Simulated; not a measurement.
**From PBE to G0W0: AlN (honeycomb monolayer)**

How far does one-shot GW move the PBE gap of AlN (honeycomb monolayer)?

Calculated with an electronic-structure code; PBE, then G0W0 on it, plane waves, PAW.

### 1. Starting point

The cell holds 2 atoms: 1 Al and 1 N. Cell: a = 3.126 Å, b = 3.126 Å, c = 23.200 Å, α = 90.0°, β = 90.0°, γ = 120.0°. Vacuum lies along c.

The structure was relaxed with PBE. The runs that relaxed it are not among those shown. The Coulomb interaction is cut off across the vacuum.

### 2. Bands along the symmetry lines

Levels along a band path, at the cheap level, show where the edges lie and whether the meshes to come will hold them.

This step: DFT, PBE, plane waves, PAW; PAW set soft_1.

File input.yaml:

```yaml
crystal:
  lattice:
    - [3.1264613863, 0.0, 0.0]
    - [-1.5632306931, 2.7075949845, 0.0]
    - [0.0, 0.0, 23.2]
  atoms:
    - { symbol: Al, position: [0.3333333333, 0.6666666667, 0.5000000517] }
    - { symbol: "N", position: [0.6666666667, 0.3333333333, 0.4999999483] }
  periodic: [true, true, false]
kpoints:
  mp_grid: { grid: [9, 9, 1] }
  band_path:
    path:
      - [0, 0, 0]
      - [0.5, 0, 0]
      - [0.3333333333333, 0.3333333333333, 0]
      - [0, 0, 0]
    npoints: 10
hamiltonian:
  xc: pbe
  pseudopotentials: { kind: paw, paw: { folder: soft_1 } }
scf:
  occupations: { method: fermi_dirac, width: 0.02 }
  n_extra_bands: 4
output:
  eigenvalues: true
  write_density: true
  write_potential: true
  elf: true
  volumetric_format: npy
```

Run with:

```bash
dft run input.yaml --threads 4 --pin off --max-ram 17510MiB --backend cpu --events-out ev --progress --plain --runs-dir out
```

Numbers of over 12 decimals in the logs are rounded to 6 here.

Output:

```text
Warning: the atoms were moved onto the symmetric positions of the space group found under crystal.symmetry.tolerance 1.0e-5 (fractional; no operation is sought that the atoms, as they stand in a round, miss by more than twice it, and no atom is moved by as much as it), and the run uses the moved positions. Before a round's move an operation carried an atom to 2.40e-6 Å from where it should land, the largest such dist [...]
scf.n_extra_bands = 4 over 4 filled bands (N_el = 8.0): the run solves 8 bands
Engine: dft, aarch64-unknown-linux-gnu
Pseudopotentials: kind: paw
Pseudopotential: Al, paw, valence charge 3, recommended cutoff 420 eV (normal), soft_1/Al.paw
Pseudopotential: N, paw, valence charge 5, recommended cutoff 420 eV (normal), soft_1/N.paw
Functional definition: PBE
  parameter kappa = 0.804
  parameter beta = 0.066725
  exchange = pbe_x(kappa = kappa, mu = beta*pi^2/3)
  correlation = pbe_c(beta = beta)
Crystal: 2 atoms, lattice volume = 196.392 Å³
Basis set: ecut = 420 eV, 3809 PW (Γ)
Bands: 8, of which v1, the nominal top of the filled ones, is band 4 counted from 1 (3 counted from 0)
Symmetry: 12 space group operations
Space group: P-6m2 (ITA 187), of the structure as read, at distance tolerance 5.8e-5 Å
k-points: 12 of 81 (time reversal used)
Non-local potential: Al, projectors of the file, l = 0: 2, l = 1: 2, l = 2: 1
Non-local potential: N, projectors of the file, l = 0: 2, l = 1: 2, l = 2: 1
PAW form: soft (Blöchl's): semilocal exchange-correlation on the pseudo side does not see the compensation charge
PAW one-centre angular grid: Al, 110 points (default); XC on 64 Gauss nodes
PAW one-centre angular grid: N, 110 points (default); XC on 64 Gauss nodes
Initial density: superposition of atomic densities (neutral atoms: chi_scale 0, normalization atom)
Initial wavefunctions: pseudopotential atomic-orbital guess
Functional: x = pbe(κ = 0.804, μ = 0.219515), c = pbe(β = 0.066725)
SCF iter   1: F=—  HF=-927.118324 eV  |F-HF|=—  |Δ(HF+E_count)|=         —  Δρ=6.84e-2  dr2=1.28e1  ethr=3.10e-3  ⟨swp⟩=10.8  Hψ=1242  notcnv=0
preconditioner: auto → none  [insulator: Δε(μ)=6.060 eV  Ē_g=15.221 eV  σ=0.020 eV  W_gap=1.00  n_scr=10 (ndim 8)  ℏωp=7.5 eV  f_vac=0.744  D(μ)=0.00/eV (n_scr^D=0)  ε∞_Penn≈1.2]
SCF iter   2: F=—  HF=-924.210848 eV  |F-HF|=—  |Δ(HF+E_count)|=    2.91e0  Δρ=4.81e-2  dr2=3.52e0  ethr=3.10e-3  ⟨swp⟩=4.9  Hψ=443  notcnv=0
SCF iter   3: F=—  HF=-923.280641 eV  |F-HF|=—  |Δ(HF+E_count)|=   9.30e-1  Δρ=1.05e-2  dr2=1.63e-1  ethr=3.10e-3  ⟨swp⟩=3.6  Hψ=335  notcnv=0
SCF iter   4: F=—  HF=-923.250869 eV  |F-HF|=—  |Δ(HF+E_count)|=   2.98e-2  Δρ=3.08e-3  dr2=3.30e-2  ethr=2.04e-3  ⟨swp⟩=4.7  Hψ=304  notcnv=0
SCF iter   5: F=—  HF=-923.241698 eV  |F-HF|=—  |Δ(HF+E_count)|=   9.17e-3  Δρ=1.18e-3  dr2=4.88e-3  ethr=4.13e-4  ⟨swp⟩=3.4  Hψ=215  notcnv=0
SCF iter   6: F=—  HF=-923.240135 eV  |F-HF|=—  |Δ(HF+E_count)|=   1.56e-3  Δρ=1.52e-4  dr2=5.44e-5  ethr=6.10e-5  ⟨swp⟩=4.0  Hψ=222  notcnv=0
SCF iter   7: F=—  HF=-923.240104 eV  |F-HF|=—  |Δ(HF+E_count)|=   3.01e-5  Δρ=4.44e-5  dr2=7.10e-6  ethr=6.80e-7  ⟨swp⟩=2.5  Hψ=182  notcnv=0
SCF iter   8: F=-923.240102 eV  HF=-923.240102 eV  |F-HF|=3.98e-9  |Δ(HF+E_count)|=   1.97e-6  Δρ=3.94e-6  dr2=1.36e-8  ethr=1.25e-9  ⟨swp⟩=6.2  Hψ=877  notcnv=0
SCF 1 converged in 8 iterations: F = -923.240102 eV  dr2 = 1.36e-8
  greatest PAW one-centre occupation: 0.791 electrons in one spin orbital (limit 2), on the N atom at site 1 (counted from 0), in its partial waves of l = 0
NSCF: frozen V_eff on 31 k-points
WARN: The output density's exchange-correlation potential varies sharply where the density is thin. Do not read a vacuum level from v_tot or v_xc, or from such a field of the output density. On a cell that repeats whose density bears no net charge and no dipole along the vacuum's axis use v_es (v_loc + v_h of the components); under efield.dipole_correction with no amplitude use v_es + v_field, which holds any externa [...]
SCF converged after 8 iterations
Free energy (F): -923.240102 eV
Harris-Foulkes:  -923.240102 eV  (|F-HF|=3.98e-9)
Internal energy: -923.240102 eV  (E = F + TS)
E sigma→0 (E₀):  -923.240102 eV
Fermi energy:    -3.858906 eV
--- Per-component energies (eV) ---
  E_band       = -80.289777
  E_kinetic    = 153.000333
  E_local      = -3797.040377  (includes V_loc(G=0)·N_el)
  E_nonlocal   = 45.117852
  E_hartree    = 1823.620327
  E_xc         = -97.289874
  E_vxc        = -104.497367  (∫ρ·V_xc dr)
  E_paw        = -597.888912  (= ΣΔE_a)
  E_vpaw       = -24.109474  (= ΣTr[D̂ρ^β])
  E_aug_tail   = 0.000868  (compensation charges beyond the density's cutoff)
  E_ewald      = 1547.239682
  E_smearing   = -0.000000  (= −TS)
  E_closure    = 0.000000  (closes the sum)
  Σ components = -923.240102   (vs F -923.240102, Δ=0.00e0)
--- Band table (eV; the first three rows and the last of 12) ---
  k-point 0: bands = ["-18.9887", "-7.5693", "-6.0321", "-6.0321", "-2.4131", "-0.4459 (-0.4517°)", "0.1763", "0.6965"]
  k-point 1: bands = ["-18.8580", "-7.4016", "-6.6742", "-6.1285", "-1.9774", "-0.2480 (-0.2524°)", "0.4627", "0.9128"]
  k-point 2: bands = ["-18.4993", "-7.9734", "-6.9275", "-6.3584", "-1.0666", "0.2435 (0.2424°)", "1.2497", "1.5189"]
  k-point 11: bands = ["-17.4203", "-9.1449", "-8.9152", "-5.3187", "0.7131", "2.7670", "2.9793", "3.8243"]
  ° read free of the cell's end (the report's vacuum.weakly_bound_levels)
```

Wall time 1.8 s (4 threads of Arm Neoverse V1, shared host); peak memory 0.4 GiB.

In the SCF lines HF is the Harris–Foulkes energy and dr2 the Hartree energy of the density residual, in eV; the loop may stop once dr2 is under the threshold and the program's other checks hold. Hψ counts applications of the Hamiltonian.

This step gave:

* filled bands: 4
* gap: 2.906 eV
* valence top at: K
* conduction bottom at: Γ
* least direct gap: 3.619 eV
* cell height: 23.20 Å
* thickness between outer atoms: 1.78e-15 Å
* ionisation potential (top face): 5.319 eV
* electron affinity (top face): 2.413 eV

The gap is indirect, with the least direct gap 0.71 eV higher.

The electronic bands at the labelled points (eV, zero at the top of the highest nominally filled band; v1 is the highest filled band, c1 the lowest empty one):

| point | v4 | v3 | v2 | v1 | c1 | c2 | c3 | c4 |
| --- | --- | --- | --- | --- | --- | --- | --- | --- |
| Γ | -13.67 | -2.25 | -0.71 | -0.71 | 2.91 | 4.87 | 5.49 | 6.02 |
| halfway | -13.07 | -2.99 | -1.45 | -1.10 | 4.51 | 5.68 | 6.83 | 7.04 |
| M | -12.29 | -4.82 | -1.45 | -0.29 | 5.32 | 6.14 | 8.31 | 9.53 |
| halfway | -12.21 | -4.53 | -2.35 | -0.16 | 5.61 | 7.13 | 8.56 | 9.25 |
| K | -12.10 | -3.83 | -3.60 | 0.00 | 6.03 | 8.09 | 8.30 | 9.14 |
| halfway | -12.90 | -3.25 | -1.53 | -1.22 | 5.00 | 5.83 | 7.28 | 7.37 |
| Γ | -13.67 | -2.25 | -0.71 | -0.71 | 2.91 | 4.87 | 5.49 | 6.02 |

The electronic bands as a text plot (rows in eV, shown from -8.0 to 6.0 only):

```
    5.7 |+++++++++++++++++        +++++++  ++++++++++++++  ++++++
    5.1 |+++++++    ++    ++++++++                  ++   ++++++++
    4.6 |         ++                                  +++
    4.0 |       ++                                       ++
    3.4 |   ++++                                           ++
    2.8 |+++                                                 ++++
    2.2 |
    1.6 |
    1.1 |
    0.5 |
   -0.1 |                 *********************
   -0.7 |*********    ****                     *****     ********
   -1.3 |   **    *************                     *****  **
   -1.9 |   ******             ****               **     ****
   -2.5 |***    **                 **          ***    ***    ****
   -3.0 |         **                 ***   ****     **
   -3.6 |           **                  ***       **
   -4.2 |             ****          *****  *******
   -4.8 |                 **********
   -5.4 |
   -6.0 |
   -6.5 |
   -7.1 |
   -7.7 |
         Γ                   M           K                      Γ
```

Electrostatic potential energy in the ca plane at fractional y = 0.333, with atoms of N within 0.2 Å of it. With pseudopotentials it is smooth inside the atoms' cores, unlike the true potential.

Ten even steps from '0' (-16 eV) to '9' (0 eV), each cell a mean:
```
99999999999999999999842489999999999999999999
99999999999999999999600059999999999999999999
99999999999999999999400039999999999999999999
99999999999999999999600069999999999999999999
99999999999999999999852579999999999999999999
99999999999999999998642368999999999999999999
99999999999999999987520257899999999999999999
99999999999999999998743468999999999999999999
```
Columns run along c (16.0 Å, from fractional 0.16 to 0.84 of the cell; values clipped at the 3rd and 97th percentile), rows up along a (3.1 Å). Atoms in or near the plane, at fractional coordinates: N at (0.50, 0.67).

Valence density in the ca plane at fractional y = 0.333, with atoms of N within 0.2 Å of it. It is the smooth field of the valence electrons, not physical close to the nuclei.

Ten steps, logarithmic in the rise over the least value, from '0' (0.0 e/Å³) to '9' (3.4 e/Å³), each cell a mean:
```
00000000000000000013567653100000000000000000
00000000000000000024689964200000000000000000
00000000000000000024799974210000000000000000
00000000000000000023689864200000000000000000
00000000000000000013467653100000000000000000
00000000000000000012344432100000000000000000
00000000000000000012333332100000000000000000
00000000000000000012345432100000000000000000
```
Columns run along c (16.0 Å, from fractional 0.16 to 0.84 of the cell), rows up along a (3.1 Å). Atoms in or near the plane, at fractional coordinates: N at (0.50, 0.67).

### 3. One-shot GW

Now the one-shot GW correction: screening in the RPA, then the self-energy of the levels asked for. This step takes PAW set soft_1 files.

This step: G0W0 on PBE, plane waves, PAW; PAW set soft_1.

input.yaml, the sections that differ from step 2:

```yaml
kpoints:
  mp_grid: { grid: [6, 6, 1] }
scf:
  occupations: { method: fixed }
  convergence: { dr2_threshold: 1.0e-10 }
gw:
  n_empty_bands: 380
  ecut_chi: 90.0
  qp_bands: [v2, c2]
  qp_kpoints: band_edges
  screening: { model: contour_deformation }
# crystal, hamiltonian: as in step 2
# output: removed
```

Output:

```text
[...]
Crystal: 2 atoms, lattice volume = 196.392 Å³
Basis set: ecut = 420 eV, 3809 PW (Γ)
Bands: 8, of which v1, the nominal top of the filled ones, is band 4 counted from 1 (3 counted from 0)
Symmetry: 12 space group operations
[...]
k-points: 7 of 36 (time reversal used)
[...]
SCF iter   1: F=—  HF=-927.117952 eV  |F-HF|=—  |Δ(HF+E_count)|=         —  Δρ=6.85e-2  dr2=1.28e1  ethr=3.10e-3  ⟨swp⟩=6.3  Hψ=454  notcnv=0  defer=14
[...]
SCF iter  10: F=-923.239321 eV  HF=-923.239321 eV  |F-HF|=1.01e-11  |Δ(HF+E_count)|=  3.51e-10  Δρ=7.52e-8  dr2=1.71e-11  ethr=1.25e-12  ⟨swp⟩=7.0  Hψ=487  notcnv=0
SCF 1 converged in 10 iterations: F = -923.239321 eV  dr2 = 1.71e-11
[...]
NSCF: frozen V_eff on 7 k-points
G₀W₀ screening: q 1/7
[... further progress lines ...]
SCF converged after 10 iterations
Free energy (F): -923.239321 eV
[...]
Internal energy: -923.239321 eV  (E = F + TS)
E sigma→0 (E₀):  -923.239321 eV
Fermi energy:    -5.316924 eV
[...]
--- Band table (eV; the first three rows and the last of 7) ---
[...]
° read free of the cell's end (the report's vacuum.weakly_bound_levels)
--- G₀W₀: contour deformation, 6 samples at zero and on the imaginary axis and 3 off it, 36 q-points, 380 empty bands' worth ---
  eigenvalues of the whole cell's RPA ε∞ on this k-mesh (on a slab, of 1 + 4πα/V) = 1.1064, 1.4620, 1.4620; static W/v taken at q = 0 is 0.794292
  gw.qp_kpoints: band_edges: 7 of 7 stored k-points solved, in 1 pass; an edge of the gap read off the rows below is read off those points alone
    ik  band        ε_KS         Σx   Σc(E_QP)       V_xc       Z   E_QP_lin       E_QP  E_QP is
     0     3     -6.0299   -22.1245     2.9957   -17.8002  0.7686    -7.3901    -7.3586  root
     0     4     -6.0299   -22.1245     2.9957   -17.8002  0.7686    -7.3901    -7.3586  root
     0     5     -2.4122    -4.3268    -2.2698    -7.6043  0.8520    -1.3923    -1.4044  root
     0     6     -0.4455    -1.6766    -1.0949    -3.3460  0.9054     0.1321     0.1290  root
     1     3     -7.1971   -17.2771     2.8126   -12.7861  0.7541    -8.9552    -8.8755  root
     1     4     -6.2320   -22.0592     3.0406   -17.6554  0.7671    -7.6298    -7.5953  root
     1     5     -1.5539    -4.1348    -2.1862    -7.3215  0.8509    -0.5406    -0.5534  root
     1     6     -0.0202    -2.2548    -1.3384    -4.2994  0.8884     0.6918     0.6860  root
     2     3     -6.5966   -21.9798     3.1310   -17.4286  0.7642    -8.0565    -8.0168  root
     2     4     -6.2601   -18.0824     2.6046   -13.9118  0.7628    -7.8821    -7.8260  root
     2     5      0.0004    -4.0084    -2.5939    -7.6964  0.8383     1.1137     1.0945  root
     2     6      0.4681    -4.4452    -2.5596    -8.1395  0.8289     1.6244     1.6027  root
     3     3     -6.7627   -21.9543     3.1732   -17.3377  0.7629    -8.2479    -8.2060  root
     3     4     -5.6085   -19.1308     2.5632   -15.1125  0.7649    -7.1067    -7.0636  root
     3     5      0.0030    -3.7091    -2.9335    -7.7265  0.8319     1.1058     1.0869  root
     3     6      0.8226    -5.2113    -3.3231    -9.8530  0.8211     2.1715     2.1412  root
     4     3     -6.8450   -21.6374     3.1364   -17.0543  0.7623    -8.3351    -8.2918  root
     4     4     -6.5338   -17.7778     2.6516   -13.5215  0.7609    -8.2011    -8.1385  root
     4     5     -0.3200    -3.6893    -2.3236    -7.0328  0.8456     0.7157     0.6999  root
     4     6      0.5109    -3.9304    -2.1537    -7.1204  0.8430     1.5646     1.5471  root
     5     3     -7.5593   -21.2231     3.2739   -16.4308  0.7553    -9.1321    -9.0777  root
     5     4     -5.6524   -18.9550     2.5422   -14.9488  0.7653    -7.1604    -7.1163  root
     5     5      0.4014    -4.1352    -2.9697    -8.2422  0.8243     1.5612     1.5386  root
     5     6      1.4338    -4.4459    -3.0157    -8.6579  0.8151     2.6610     2.6301  root
     6     3     -8.9134   -20.3371     3.6420   -15.0780  0.7356   -10.6189   -10.5304  root
     6     4     -5.3169   -19.5490     2.5252   -15.6268  0.7658    -6.7514    -6.7138  root
     6     5      0.7140    -3.9205    -3.2701    -8.3349  0.8164     1.8821     1.8582  root
     6     6      2.7682    -5.2379    -3.7217   -10.2378  0.7666     4.1065     4.0465  root
```

It took 91 s on 4 threads; peak memory 2.5 GiB; 5.8 min of CPU time.

Numbers from this step:

| Quantity | Value |
| --- | --- |
| bands summed | 384 |
| plane waves in the screening matrix | 413 |
| q-points in the mesh | 36 |
| G0W0 gap on the mesh | 5.309 eV |
| k of the valence top | 0.3333, 0.3333, 0 |
| k of the conduction bottom | 0, 0, 0 |
| starting gap on the mesh | 2.905 eV |
| Z at the valence top | 0.7658 |
| Z at the conduction bottom | 0.8520 |
| least direct G0W0 gap on the computed points | 5.954 eV |

The gap on the mesh goes from 2.90 eV to 5.31 eV, a correction of +2.40 eV. Between the two edge states, bare exchange in place of the xc potential would open the gap by 7.20 eV, and correlation takes back 4.79 eV.

Limits: finite bands, cutoff and mesh; coarse mesh for a sheet. v1 is the top filled band, c1 the lowest empty one. The levels before and after the correction (eV, zero at the valence-band top of each column):

|  | conduction bottom | valence top |
| --- | --- | --- |
| Kohn-Sham | 2.90 | 0.00 |
| G0W0 | 5.31 | 0.00 |

|  | level | occupation | energy (eV) |
| --- | --- | --- | --- |
| Kohn-Sham | Γ v2-v1 | 2 | -0.713 |
| Kohn-Sham | Γ c1 | 0 | 2.905 |
| Kohn-Sham | Γ c2 | 0 | 4.871 |
| Kohn-Sham | (0.333 0.333 0) v2 | 2 | -3.596 |
| Kohn-Sham | (0.333 0.333 0) v1 | 2 | 0.000 |
| Kohn-Sham | (0.333 0.333 0) c1 | 0 | 6.031 |
| Kohn-Sham | (0.333 0.333 0) c2 | 0 | 8.085 |
| G0W0 | Γ v2-v1 | 2 | -0.645 |
| G0W0 | Γ c1 | 0 | 5.309 |
| G0W0 | Γ c2 | 0 | 6.843 |
| G0W0 | (0.333 0.333 0) v2 | 2 | -3.817 |
| G0W0 | (0.333 0.333 0) v1 | 2 | 0.000 |
| G0W0 | (0.333 0.333 0) c1 | 0 | 8.572 |
| G0W0 | (0.333 0.333 0) c2 | 0 | 10.760 |

The parts of the quasiparticle energy at the two band edges (eV; QP = start + Σx + Σc − Vxc):

| run | edge | start | Σx | Σc | Vxc | Z | QP |
| --- | --- | --- | --- | --- | --- | --- | --- |
| G0W0 | valence top | -5.32 | -19.55 | 2.53 | -15.63 | 0.77 | -6.71 |
| G0W0 | conduction bottom | -2.41 | -4.33 | -2.27 | -7.60 | 0.85 | -1.40 |

### 4. Summary of results

```
PBE gap              : 2.91 eV, indirect
G0W0 gap on the mesh : 5.31 eV, from k = (0.333, 0.333, 0.000) to k = Γ
GW settings          : 6×6×1 mesh, 380 empty bands, screening to 90 eV, PAW set soft_1 files
known limits         : not at the basis limit; coarse mesh for a sheet
```

In words: G0W0 changes the gap by +2.40 eV, from 2.90 eV to 5.31 eV on the mesh: the valence edge shifts by −1.40 eV and the conduction edge by +1.01 eV on the run's own scale; in a sheet such absolute shifts are far from their band limit. Z is 0.77 and 0.85 at the edges, as usual for well-defined quasiparticles. The GW step took 91 s, about 50 times the 1.8 s of the PBE step. The run is at finite bands, cutoff and mesh; with a second rung (384 bands and 90 eV gave 5.31 eV, 703 bands and 135 eV 5.45 eV), a line in one over the bands estimates the limit at 5.61 eV on this mesh. The mesh in the plane is coarse for a sheet; gap and any exciton binding can still move on denser ones.

[Paths, hosts, dates, memory and timing lines, banners, echoed tables and standing remarks are left out of the program output.]

[Logs are printed without paths, hosts, clocks, repeated set-up lines and the standing remarks that a program may print on its own settings, such as how far it seeks lower states.]

[Runs of the session that timed out or met a known fault of the program may be left out.]

[Cells called generated may have been cut or substituted from an entry of the Crystallography Open Database or the Materials Project.]

[Hosts, paths, dates, database ids (printed as entryN), source tags and the programs' standing remarks are cut or masked in the printed files.]
